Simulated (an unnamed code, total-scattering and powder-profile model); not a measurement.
# The PDF of ZnMo

Space group Fm-3m (no. 225), a = 5.0785 Å.

```
site  atom    x  y  z
  4b    Mo  1/2  0  0
  4a    Zn    0  0  0
```

The structure is made up (other elements in a known structure type) and was relaxed with DFT (PBE) in that symmetry; it need not be stable.

Simulated PDF in the usual small-box form: Gaussian pair peaks weighted by bi bj/⟨b⟩² (atomic numbers for X-rays), the baseline −4πρ₀r, resolution damping and a Fourier cut at Qmax. Settings: X-ray weights (bi = Z), Uiso Mo 0.0083, Zn 0.009 Å², Qmax 25 Å⁻¹, Qdamp 0.045 Å⁻¹, Qbroad 0.02 Å⁻¹, δ₂ 2 Å², r up to 10.0 Å.

Q: Where are the maxima of G(r), and which pairs make the first ones?

| maximum (Å) | G (Å⁻²) | heaviest pairs near it |
| --- | --- | --- |
| 2.54 | 6.3 | Mo–Zn 2.539 Å, 6 per Mo on average |
| 3.59 | 8.5 | Mo–Mo 3.591 Å, 12 per Mo on average; Zn–Zn 3.591 Å, 12 per Zn on average |

Weights bi bj/⟨b⟩² an atom pair: Mo–Mo 1.36, Mo–Zn 0.97, Zn–Zn 0.69.

Maxima of clear prominence from the shortest distance on, r in Å (G in Å⁻²): 2.54 (6.3), 3.59 (8.5), 4.40 (2.2), 5.08 (-0.1), 5.68 (8.2), 6.22 (7.3), 7.19 (-0.2), 7.62 (5.6), 8.03 (3.2), 8.42 (2.0), 9.49 (8.0).

r in Å, G in Å⁻²: 0.90 -0.7, 1.00 -0.8, 1.10 -0.8, 1.20 -0.9, 1.30 -1.0, 1.40 -1.1, 1.50 -1.1, 1.60 -1.2, 1.70 -1.3, 1.80 -1.4, 1.90 -1.5, 2.00 -1.5, 2.10 -1.6, 2.20 -1.6, 2.30 -1.0, 2.40 1.9, 2.50 5.9, 2.60 5.2, 2.70 0.8, 2.80 -1.7, 2.90 -2.1, 3.00 -2.3, 3.10 -2.3, 3.20 -2.4, 3.30 -1.9, 3.40 0.6, 3.50 5.8, 3.60 8.5, 3.70 4.7, 3.80 -0.4, 3.90 -2.5, 4.00 -3.0, 4.10 -2.8, 4.20 -1.6, 4.30 0.8, 4.40 2.2, 4.50 0.6, 4.60 -1.9, 4.70 -3.2, 4.80 -3.2, 4.90 -2.3, 5.00 -0.7, 5.10 -0.1, 5.20 -1.5, 5.30 -3.0, 5.40 -2.7, 5.50 0.6, 5.60 6.2, 5.70 7.9, 5.80 3.6, 5.90 -1.1, 6.00 -1.2, 6.10 3.2, 6.20 7.1, 6.30 5.1, 6.40 -0.3, 6.50 -3.7, 6.60 -4.7, 6.70 -4.9, 6.80 -4.9, 6.90 -4.6, 7.00 -3.2, 7.10 -1.1, 7.20 -0.2, 7.30 -1.4, 7.40 -1.4, 7.50 2.2, 7.60 5.5, 7.70 3.8, 7.80 0.4, 7.90 0.8, 8.00 3.0, 8.10 2.2, 8.20 -0.2, 8.30 0.2, 8.40 1.9, 8.50 0.7, 8.60 -2.1, 8.70 -3.3, 8.80 -3.3, 8.90 -3.3, 9.00 -2.0, 9.10 0.4, 9.20 1.3, 9.30 1.8, 9.40 5.4, 9.50 7.9, 9.60 4.1, 9.70 -2.2, 9.80 -5.7, 9.90 -6.5, 10.00 -6.1

Run time: 3.1 s on 4 threads of AMD EPYC 7B13 (Zen 3), shared host (unnamed code, cell relaxation, PBE, ZnMo, 2 atoms, k-mesh 10×10×10, cutoff 420 eV).

[Logs are printed without paths, hosts, clocks, repeated set-up lines and the standing remarks that a program may print on its own settings, such as how far it seeks lower states.]

[A formula made up here can match a known compound.]
